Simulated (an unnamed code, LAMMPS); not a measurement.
# How settings change the result for glassy 67P2O5-33MgO (mol %) (80 atoms), part 2 of 3

One fixed geometry of glassy 67P2O5-33MgO (mol %) (80 atoms) is solved on a ladder of settings. A setting counts as converged where the r.m.s. difference of forces stays under 1 % of the r.m.s. force.

unnamed code; Kohn-Sham DFT, PBE, PAW (set soft_2), plane waves.

The cell: 20 P, 5 Mg and 55 O. The quench rate of 25 K/ps is orders of magnitude faster than experiment. The network of bonds at the start is that of the classical potential that made the cell. The Brillouin zone is sampled at Γ only, in a cell whose shortest periodic width is 10 Å.

So far. Step 4 (Functional r2SCAN (500 eV)): Forces differ from the reference by 237 meV/Å r.m.s., 15 % of their size; the pressure by -6.2 GPa and the gap by +0.64 eV. It took 43 s and 10 cycles; the reference's time can't be set against it, since the two runs asked for unlike analyses.

## (5) Cutoff 500 eV

A higher cutoff tests whether the basis of the reference is converged. It goes from 420 to 500 eV.

This step: Kohn-Sham DFT, PBE, PAW (set soft_2), plane waves (unnamed code).

Contents of input.yaml:

```yaml
crystal:
  lattice:
    - [9.9517, 0.0, 0.0]
    - [0.0, 9.9517, 0.0]
    - [0.0, 0.0, 9.9517]
  atoms:
    [... the 80 atom lines of step 3 ...]
kpoints:
  mp_grid: { grid: [1, 1, 1] }
hamiltonian:
  xc: pbe
scf:
  occupations: { method: fermi_dirac, width: 0.05 }
output:
  forces: true
  stress: true
  populations: true
  dos:
    method: { smearing: { sigma: 0.15 } }
    de: 0.1
    projected: { site_lists: { Mg: [Mg], O: [O], P: [P] } }
  eigenvalues: true
basis:
  ecutwfc: "500 eV"
```

Command:

```
dft run input.yaml --threads 4 --pin off --max-ram 8192MiB --backend cpu --events-out ev --progress --plain --runs-dir out
```

Numbers of over 12 decimals in the logs are rounded to 6 here.

What it wrote:

```text
[...]
Crystal: 80 atoms, lattice volume = 985.580 Å³
Basis set: ecut = 500 eV, 25173 PW (Γ), exchange–correlation on 150×150×150 points (8 copies of the dense FFT grid, shifted against one another)
Bands: 320, of which v1, the nominal top of the filled ones, is band 240 counted from 1 (239 counted from 0)
Symmetry: 1 space group operations
[...]
k-points: 1
[...]
SCF iter   1: F=—  HF=-55961.440009 eV  |F-HF|=—  |Δ(HF+E_count)|=         —  Δρ=5.03e-3  dr2=3.16e-1  ethr=1.77e-3  ⟨swp⟩=7.0  Hψ=1661  notcnv=0  defer=60
[...]
SCF iter   9: F=—  HF=-55961.358586 eV  |F-HF|=—  |Δ(HF+E_count)|=   6.13e-7  Δρ=3.80e-6  dr2=1.40e-7  ethr=1.82e-10  ⟨swp⟩=3.0  Hψ=475  notcnv=0  defer=75
SCF iter  10: F=-55961.358586 eV  HF=-55961.358586 eV  |F-HF|=6.24e-9  |Δ(HF+E_count)|=   1.10e-7  Δρ=2.11e-6  dr2=3.77e-8  ethr=2.08e-11  ⟨swp⟩=18.0  Hψ=2020  notcnv=0
SCF 1 converged in 10 iterations: F = -55961.358586 eV  dr2 = 3.77e-8
[...]
SCF converged after 10 iterations
Free energy (F): -55961.358586 eV
[...]
Internal energy: -55961.358586 eV  (E = F + TS)
E sigma→0 (E₀):  -55961.358586 eV
Entropy (-TS):   -0.000000 eV (-0.000 meV/atom)
Fermi energy:    5.811667 eV
[...]
Σ components = -55961.358586   (vs F -55961.358586, Δ=0.00e0)
--- Forces (eV/Å), atoms counted from 1 ---
  atom   1  P      0.63380041    -2.30161062    -0.14790114
  atom   2  P      0.52675725    -5.97248016    -2.21812888
  atom   3  P     -0.11101396     0.97694593     5.23107643
  atom   4  P      0.92631316     0.89226180    -2.28874104
[...]
atom  80  O      1.51573830     1.99037033    -0.42005545
  max |Σ_I F_I| component: 3.48e-5 eV/Å
--- Stress (GPa, compression-positive) ---
        6.768390       2.849977      -0.042233
        2.849977       2.447854      -1.252827
       -0.042244      -1.252827       1.235010
  P = ⅓ Tr σ = 3.4838 GPa (34.838 kbar)
--- Band table (eV) ---
[...]
--- Löwdin populations: 80 sites ---
  site symbol       q [e]
     0      P      2.7749
     1      P      2.7692
     2      P      2.7797
[...]
79      O      6.9513
  spilling = 0.016712 (of n_electrons = 480.000000)
```

Wall time 20 s (4 threads of Arm Neoverse V1, shared host); peak memory 1.4 GiB.

Forces differ from the reference by 1.1 meV/Å r.m.s., 0.069 % of their size, well within a tolerance of 1 %; the energy by -3.5 meV/atom.

## (6) Functional PBE0

PBE0 mixes in a quarter of exact exchange at all ranges.

This step: Kohn-Sham DFT, PBE0, PAW (set soft_2), plane waves (unnamed code).

input.yaml: that of step 5 with these lines changed.

```diff
@@ -10,3 +10,3 @@
 hamiltonian:
-  xc: pbe
+  xc: pbe0
 scf:
@@ -22,3 +22 @@
   eigenvalues: true
-basis:
-  ecutwfc: "500 eV"
```

What it wrote:

```text
Warning: output.stress: scf.convergence.dr2_threshold = 1e-7 eV (the SCF's general default) is looser than the 1.6e-9 eV advised for a printed stress (1e-10 eV for each atom of the cell: 80, of which 16 are counted). What an SCF threshold leaves in a stress goes as its square root, and in the free energy as the threshold itself, and one threshold admits the most on a small cell: [...]
Warning: output.stress: scf.exx.energy_threshold = 1e-6 eV is looser than the 1.6e-7 eV advised for a stress under a hybrid functional (1e-8 eV for each atom of the cell: 80, of which 16 are counted). Every SCF of the exchange loop can meet its threshold on dr2 while the loop round them stops early: [...]
[...]
Crystal: 80 atoms, lattice volume = 985.580 Å³
Basis set: ecut = 420 eV, 19309 PW (Γ), exchange–correlation on 144×144×144 points (8 copies of the dense FFT grid, shifted against one another)
Bands: 320, of which v1, the nominal top of the filled ones, is band 240 counted from 1 (239 counted from 0)
Symmetry: 1 space group operations
[...]
k-points: 1
[...]
SCF iter   1: F=—  HF=-55961.274206 eV  |F-HF|=—  |Δ(HF+E_count)|=         —  Δρ=4.96e-3  dr2=3.18e-1  ethr=1.77e-3  ⟨swp⟩=20.0  Hψ=1765  notcnv=3
[...]
iter 5 solved again at ethr=2.74e-8 eV; its pass at ethr=4.82e-7 eV (dr2=1.32e-4 eV) is discarded
SCF iter   5: F=-55961.204795 eV  HF=-55961.204735 eV  |F-HF|=6.03e-5  |Δ(HF+E_count)|=   2.45e-4  Δρ=1.72e-4  dr2=1.38e-4  ethr=2.74e-8  ⟨swp⟩=4.0  Hψ=1262  notcnv=0  defer=1
SCF 1 stopped early in 5 iterations: F = -55961.204795 eV  dr2 = 1.38e-4
[...]
Frozen-core exchange: fock
SCF iter   1: F=—  HF=-55974.888690 eV  |F-HF|=—  |Δ(HF+E_count)|=         —  Δρ=8.26e-3  dr2=6.55e-1  ethr=2.87e-7  ⟨swp⟩=16.0  Hψ=1924  notcnv=0
[...]
SCF iter   6: F=—  HF=-55974.868755 eV  |F-HF|=—  |Δ(HF+E_count)|=   6.97e-4  Δρ=2.56e-4  dr2=7.92e-4  ethr=2.87e-7  ⟨swp⟩=4.0  Hψ=780  notcnv=0
SCF iter   7: F=-55974.868559 eV  HF=-55974.868568 eV  |F-HF|=9.73e-6  |Δ(HF+E_count)|=   1.87e-4  Δρ=4.50e-5  dr2=2.96e-5  ethr=1.34e-7  ⟨swp⟩=4.0  Hψ=615  notcnv=0
SCF 2 stopped early in 7 iterations: F = -55974.868559 eV  dr2 = 2.96e-5
  Residual-converged pass: ⟨swp⟩=5.0  Hψ=1029  notcnv=0  max |occ|·‖R‖ = 5.7e-6 eV (tolerance 6.7e-6 eV)  dr2=2.88e-5  dr2_onsite=8.70e-7  max |Δocc| = 0.0e0
hybrid outer 1: dexx = +2.507e-1 eV, tail = 2.78e-4 eV
Frozen-core exchange: fock
SCF iter   1: F=—  HF=-55974.866758 eV  |F-HF|=—  |Δ(HF+E_count)|=         —  Δρ=4.71e-5  dr2=1.58e-5  ethr=2.90e-7  ⟨swp⟩=13.0  Hψ=976  notcnv=0
[...]
SCF iter   5: F=—  HF=-55974.866763 eV  |F-HF|=—  |Δ(HF+E_count)|=   1.29e-7  Δρ=1.88e-6  dr2=1.97e-8  ethr=6.50e-12 (applied; sched 5.78e-12)  ⟨swp⟩=7.0  Hψ=952  notcnv=0  defer=17
SCF iter   6: F=-55974.866763 eV  HF=-55974.866763 eV  |F-HF|=8.59e-10  |Δ(HF+E_count)|=   5.42e-9  Δρ=4.19e-7  dr2=1.96e-9  ethr=5.89e-12 (applied; sched 3.83e-12)  ⟨swp⟩=5.0  Hψ=631  notcnv=0  defer=13
SCF 3 converged in 6 iterations: F = -55974.866763 eV  dr2 = 1.96e-9
[...]
hybrid outer 2: dexx = +6.580e-6 eV, tail = 4.43e-8 eV, Δε = 1.32e-3 eV (about 1.94e-5 eV left of the loop's levels), ΔF = 1.59e-2 eV/Å (tail 1.10e-3)
hybrid SCF converged: 2 outer / 13 inner (+5 warm-up), last move |dexx| = 6.58e-6 eV, tail = 4.43e-8 eV
Stability not checked: this state was not tested for a lower state beside it, because the functional holds exact exchange (a hybrid, or Hartree-Fock), whose exchange loop this test does not read (fock_operator; see scf.lower_state_search)
Free energy (F): -55974.866763 eV
Frozen-core exchange: fock
[...]
Internal energy: -55974.866763 eV  (E = F + TS)
E sigma→0 (E₀):  -55974.866763 eV
Fermi energy:    5.460071 eV
[...]
Σ components = -55974.866763   (vs F -55974.866763, Δ=-7.28e-12)
--- Forces (eV/Å), atoms counted from 1 ---
  atom   1  P      0.76638005    -2.67982723    -0.32439808
  atom   2  P      0.65317478    -6.28544305    -2.26423504
  atom   3  P     -0.07855662     0.87278587     5.39892049
  atom   4  P      0.83329557     0.93109371    -2.49236239
[...]
atom  80  O      1.35010216     1.21905852    -0.18368593
  max |Σ_I F_I| component: 7.89e-5 eV/Å
--- Stress (GPa, compression-positive) ---
        0.192169       3.131434      -0.219742
        3.131434      -4.532413      -1.315245
       -0.219759      -1.315244      -5.781141
  P = ⅓ Tr σ = -3.3738 GPa (-33.738 kbar)
--- Band table (eV) ---
[...]
--- Löwdin populations: 80 sites ---
  site symbol       q [e]
     0      P      2.6962
     1      P      2.7011
     2      P      2.7037
[...]
79      O      6.9786
  spilling = 0.016708 (of n_electrons = 480.000000)
```

Run time: 3.3 min. Hardware: 4 threads; peak memory 2.7 GiB.

The program notes that the exchange threshold is loose for the stress and the SCF threshold is loose for the stress.

Forces differ from the reference by 329 meV/Å r.m.s., 21 % of their size; the pressure by -6.8 GPa and the gap by +2.6 eV. It took 3.3 min and 18 cycles; the reference's time can't be set against it, since the two runs asked for unlike analyses.

## (7) Functional HSE06

HSE06 mixes in a quarter of exact exchange at short range, which counters self-interaction, at a higher cost.

This step: Kohn-Sham DFT, HSE06, PAW (set soft_2), plane waves (unnamed code).

input.yaml: that of step 6 with these lines changed.

```diff
@@ -10,3 +10,3 @@
 hamiltonian:
-  xc: pbe0
+  xc: hse06
 scf:
```

What it wrote:

```text
[...]
exact exchange: scf.exx.singularity resolves to wigner_seitz, which cuts the screened interaction at the faces of the exchange supercell's Wigner-Seitz cell, so that each pair interacts once, at the shortest of its separations (the periodic images that this leaves out come, [...]
[...]
Crystal: 80 atoms, lattice volume = 985.580 Å³
Basis set: ecut = 420 eV, 19309 PW (Γ), exchange–correlation on 144×144×144 points (8 copies of the dense FFT grid, shifted against one another)
Bands: 320, of which v1, the nominal top of the filled ones, is band 240 counted from 1 (239 counted from 0)
Symmetry: 1 space group operations
[...]
k-points: 1
[...]
SCF iter   1: F=—  HF=-55961.280786 eV  |F-HF|=—  |Δ(HF+E_count)|=         —  Δρ=4.96e-3  dr2=3.19e-1  ethr=1.77e-3  ⟨swp⟩=20.0  Hψ=1767  notcnv=3
[...]
SCF iter   5: F=-55961.211153 eV  HF=-55961.211093 eV  |F-HF|=6.00e-5  |Δ(HF+E_count)|=   2.44e-4  Δρ=1.72e-4  dr2=1.38e-4  ethr=2.75e-8  ⟨swp⟩=4.0  Hψ=1260  notcnv=0  defer=1
SCF 1 stopped early in 5 iterations: F = -55961.211153 eV  dr2 = 1.38e-4
[...]
Exchange kernel: α = 0.2500, screened, ω = 0.2079 Å⁻¹, Wigner–Seitz truncation, v(0) = 903.4301 eV·Å³, q-mesh 1×1×1, nearest image of the exchange supercell L = 9.95 Å, pair-density grid 48×48×48, without the augmentation charges, whose exchange is taken in its separable form (sized by the pseudopotential files, [...]
Frozen-core exchange: fock
SCF iter   1: F=—  HF=-55965.779173 eV  |F-HF|=—  |Δ(HF+E_count)|=         —  Δρ=8.62e-3  dr2=7.02e-1  ethr=2.88e-7  ⟨swp⟩=16.0  Hψ=1926  notcnv=0
[...]
SCF iter   6: F=—  HF=-55965.689786 eV  |F-HF|=—  |Δ(HF+E_count)|=   6.62e-4  Δρ=3.03e-4  dr2=1.01e-3  ethr=2.88e-7  ⟨swp⟩=4.0  Hψ=785  notcnv=0
SCF iter   7: F=-55965.689502 eV  HF=-55965.689532 eV  |F-HF|=3.04e-5  |Δ(HF+E_count)|=   2.54e-4  Δρ=6.13e-5  dr2=3.82e-5  ethr=1.91e-7  ⟨swp⟩=4.0  Hψ=592  notcnv=0
SCF 2 stopped early in 7 iterations: F = -55965.689502 eV  dr2 = 3.82e-5
[...]
hybrid outer 1: dexx = +1.902e-1 eV, tail = 2.79e-4 eV
[...]
Frozen-core exchange: fock
SCF iter   1: F=—  HF=-55965.687407 eV  |F-HF|=—  |Δ(HF+E_count)|=         —  Δρ=3.55e-5  dr2=5.68e-6  ethr=2.90e-7  ⟨swp⟩=13.0  Hψ=951  notcnv=0
[...]
SCF iter   5: F=-55965.687412 eV  HF=-55965.687412 eV  |F-HF|=9.04e-9  |Δ(HF+E_count)|=   8.63e-9  Δρ=1.06e-6  dr2=9.84e-9  ethr=1.13e-11  ⟨swp⟩=6.0  Hψ=784  notcnv=0  defer=6
SCF 3 converged in 5 iterations: F = -55965.687412 eV  dr2 = 9.84e-9
[...]
Free energy (F): -55965.687412 eV
Frozen-core exchange: fock
[...]
Internal energy: -55965.687412 eV  (E = F + TS)
E sigma→0 (E₀):  -55965.687412 eV
Fermi energy:    5.476003 eV
[...]
Σ components = -55965.687412   (vs F -55965.687412, Δ=0.00e0)
--- Forces (eV/Å), atoms counted from 1 ---
  atom   1  P      0.76887010    -2.67516735    -0.32244226
  atom   2  P      0.65023810    -6.28145284    -2.27061032
  atom   3  P     -0.07178997     0.87345218     5.40122210
  atom   4  P      0.83560458     0.92888554    -2.48620356
[...]
atom  80  O      1.35582460     1.22818846    -0.18669621
  max |Σ_I F_I| component: 1.07e-4 eV/Å
--- Stress (GPa, compression-positive) ---
        0.275019       3.130292      -0.219461
        3.130292      -4.444203      -1.312057
       -0.219471      -1.312057      -5.690597
  P = ⅓ Tr σ = -3.2866 GPa (-32.866 kbar)
--- Band table (eV) ---
[...]
--- Löwdin populations: 80 sites ---
  site symbol       q [e]
     0      P      2.6969
     1      P      2.7015
     2      P      2.7043
[...]
79      O      6.9785
  spilling = 0.016714 (of n_electrons = 480.000000)
```

The job ended after 3.4 min (4 threads; peak memory 2.7 GiB; 13 min of CPU time).

Forces differ from the reference by 325 meV/Å r.m.s., 21 % of their size; the pressure by -6.8 GPa and the gap by +1.8 eV. It took 3.4 min and 17 cycles; the reference's time can't be set against it, since the two runs asked for unlike analyses.

The run gave:

- free energy: -55965.6874 eV
- free energy per atom: -699.5711 eV/atom
- SCF cycles: 17
- pressure: -3.287 GPa
- r.m.s. force component: 1.57 eV/Å
- longest force: 6.711 eV/Å
- Fermi energy: 5.476 eV
- gap (highest filled to lowest empty level): 3.665 eV
- spilling of the projection: 0.01671

Length of the force by element and coordination:

| element | coordination | atoms | mean length of the force (eV/Å) | spread | least | most |
| --- | --- | --- | --- | --- | --- | --- |
| Mg | all | 5 | 1.57 | 0.419 | 0.813 | 2.00 |
| Mg | 4 | 1 | 0.813 | 0 | 0.813 | 0.813 |
| Mg | 5 | 3 | 1.79 | 0.226 | 1.48 | 2.00 |
| Mg | 6 | 1 | 1.68 | 0 | 1.68 | 1.68 |
| O | all | 55 | 1.91 | 1.03 | 0.433 | 6.44 |
| O | 1 | 8 | 1.45 | 0.407 | 0.843 | 2.20 |
| O | 2 | 42 | 1.98 | 1.11 | 0.433 | 6.44 |
| O | 3 | 5 | 2.05 | 0.862 | 0.822 | 3.49 |
| P | all | 20 | 3.66 | 1.62 | 1.17 | 6.71 |
| P | 4 | 18 | 3.86 | 1.57 | 1.53 | 6.71 |
| P | 5 | 2 | 1.85 | 0.675 | 1.17 | 2.52 |

Density of states as counts of states in windows of 1 eV (from the Fermi level), total and the larger projections:

| from (eV) | to (eV) | total | O p | P p | O s |
| --- | --- | --- | --- | --- | --- |
| -10 | -9 | 26.2 | 20.4 | 2.5 | 2.2 |
| -9 | -8 | 34.8 | 28.9 | 2.5 | 2.2 |
| -8 | -7 | 37.0 | 32.3 | 1.8 | 1.6 |
| -7 | -6 | 41.1 | 37.0 | 1.5 | 1.3 |
| -6 | -5 | 39.7 | 36.4 | 1.3 | 0.9 |
| -5 | -4 | 41.4 | 38.9 | 1.0 | 0.5 |
| -4 | -3 | 28.2 | 26.7 | 0.7 | 0.2 |
| -3 | -2 | 16.7 | 16.0 | 0.3 | 0.1 |
| -2 | -1 | 3.0 | 2.9 | 0.0 | 0.0 |
| -1 | 1 | 0.0 | 0.0 | 0.0 | 0.0 |
| 1 | 2 | 1.8 | 0.2 | 0.3 | 0.4 |
| 2 | 3 | 2.6 | 0.4 | 0.5 | 0.5 |
| 3 | 4 | 5.7 | 0.9 | 1.2 | 1.0 |
| 4 | 5 | 9.5 | 1.3 | 3.0 | 1.4 |

Between -26 and -10 eV lie 147 more states.

The stored curve holds about 415 of the 480 electrons; the rest, give or take the few that broadening carries across the Fermi level, lie in deeper levels below its range.

The levels nearest the highest filled one (over half full), pooled over k-points and spins:

```
level less the highest filled one (eV)  occupation
                                -0.877           2
                                -0.671           2
                                -0.602           2
                                -0.554           2
                                -0.198           2
                                     0           2
                                  3.66           0
                                  4.52           0
                                  4.89           0
                                  5.39           0
                                  5.58           0
                                  5.98           0
```

## (8) Another try, on a changed input

The input is spoilt on purpose; the run shows how that looks.

This step: Kohn-Sham DFT, PBE, PAW (set soft_2), plane waves (unnamed code).

Contents of input.yaml:

```yaml
crystal:
  lattice:
    - [18.80598723, 0.0, 0.0]
    - [0.0, 18.80598723, 0.0]
    - [0.0, 0.0, 18.80598723]
  atoms:
    [... the 80 atom lines of step 3 ...]
kpoints:
  mp_grid: { grid: [1, 1, 1] }
hamiltonian:
  xc: pbe
scf:
  occupations: { method: fermi_dirac, width: 0.05 }
  max_iter: 50
output:
  forces: true
```

What it wrote:

```text
[...]
Crystal: 80 atoms, lattice volume = 6651.022 Å³
Basis set: ecut = 420 eV, 130195 PW (Γ), exchange–correlation on 256×256×256 points (8 copies of the dense FFT grid, shifted against one another)
Bands: 320, of which v1, the nominal top of the filled ones, is band 240 counted from 1 (239 counted from 0)
Symmetry: 1 space group operations
[...]
k-points: 1
[...]
SCF iter   1: F=—  HF=-55592.336237 eV  |F-HF|=—  |Δ(HF+E_count)|=         —  Δρ=9.02e-2  dr2=1.54e3  ethr=1.77e-3  ⟨swp⟩=5.0  Hψ=1111  notcnv=0
[...]
SCF iter  30: F=-55564.602894 eV  HF=-55564.602895 eV  |F-HF|=3.50e-7  |Δ(HF+E_count)|=   3.98e-7  Δρ=2.22e-6  dr2=5.78e-7  ethr=2.08e-10  ⟨swp⟩=3.0  Hψ=648  notcnv=0
SCF 1 converged in 30 iterations: F = -55564.602894 eV  dr2 = 5.78e-7
[...]
SCF converged after 30 iterations
Free energy (F): -55564.602894 eV
[...]
Internal energy: -55559.896146 eV  (E = F + TS)
E sigma→0 (E₀):  -55562.249520 eV
Entropy (-TS):   -4.706749 eV (-58.834 meV/atom)
Fermi energy:    -5.620581 eV
[...]
--- Forces (eV/Å), atoms counted from 1 ---
  atom   1  P      0.05688059    -1.20165394    -0.60145437
  atom   2  P      0.42728973    -0.21427095     0.22498483
  atom   3  P     -0.19142479    -0.40024867    -0.11592262
  atom   4  P     -0.31004968     0.20155933    -0.68355513
  atom   5  P     -1.20185879    -0.05490294     0.22507864
  atom   6  P      0.06563347    -0.84155473     0.65502640
  atom   7  P     -0.02968521    -0.33053028     0.15250708
  atom   8  P     -0.11803335     0.13157036     0.30552390
  atom   9  P      0.10420837    -0.28591962     0.67430070
  atom  10  P     -0.33462950     0.01425386    -0.09543501
  atom  11  P      0.34152313     0.21773573     0.92440493
  atom  12  P     -0.22925600     0.47581670     0.53999574
  atom  13  P     -0.35116707     0.06535764     0.02703544
  atom  14  P      0.24391119     0.40135362    -0.23252895
[...]
atom  79  O      0.11041112    -1.42900750     0.99609595
  atom  80  O     -0.33442220    -1.65108620     0.54752565
  max |Σ_I F_I| component: 9.48e-5 eV/Å
```

Elapsed: 2.5 min, on 4 threads; peak memory 5.9 GiB.

The SCF closed, but on a changed input, so its numbers are not taken as the system's.

The fault in the input: a lattice typed in bohr (crystal.lattice). The fix is to type the lattice in Å.

Against the plane-wave single point:

- r.m.s. difference of force components: 1825 meV/Å
- longest difference of force vectors: 7565 meV/Å
- force difference over r.m.s. force: 118.4 %

## (9) Cost against change

Differences are against the plane-wave reference (Kohn-Sham DFT, PBE, PAW (set soft_2), plane waves), whose r.m.s. force component is 1.54 eV/Å. Energies are set beside the reference only for runs with its functional, potentials and electron count. The program adds a Pulay correction for the finite basis to its stress, so pressure follows the cutoff otherwise than in a code without one. Times are for 4 threads of Arm Neoverse V1, shared host. The reference's time includes ELF and grids, which some other runs skip.

```
                       run  Δ force, r.m.s. (meV/Å)  share of r.m.s. force (%)  Δ energy (meV/atom)  Δ pressure (GPa)  Δ gap (eV)  cycles     time  host memory (GiB)
                 reference                        -                          -                    -                 -           -      10     18 s                1.2
functional r2SCAN (500 eV)                      237                       15.4                    -             -6.15       0.638      10     43 s                2.5
             cutoff 500 eV                     1.07                     0.0694                -3.48            0.0196       0.001      10     20 s                1.4
           functional PBE0                      329                       21.3                    -             -6.84        2.59      18  3.3 min                2.7
          functional HSE06                      325                       21.1                    -             -6.75        1.80      17  3.4 min                2.7
```

(Part 2 of 3 ends here.)

[Logs are printed without paths, hosts, clocks, repeated set-up lines and the standing remarks that a program may print on its own settings, such as how far it seeks lower states.]

[Hosts, paths, dates, database ids (printed as entryN), source tags and the programs' standing remarks are cut or masked in the printed files.]
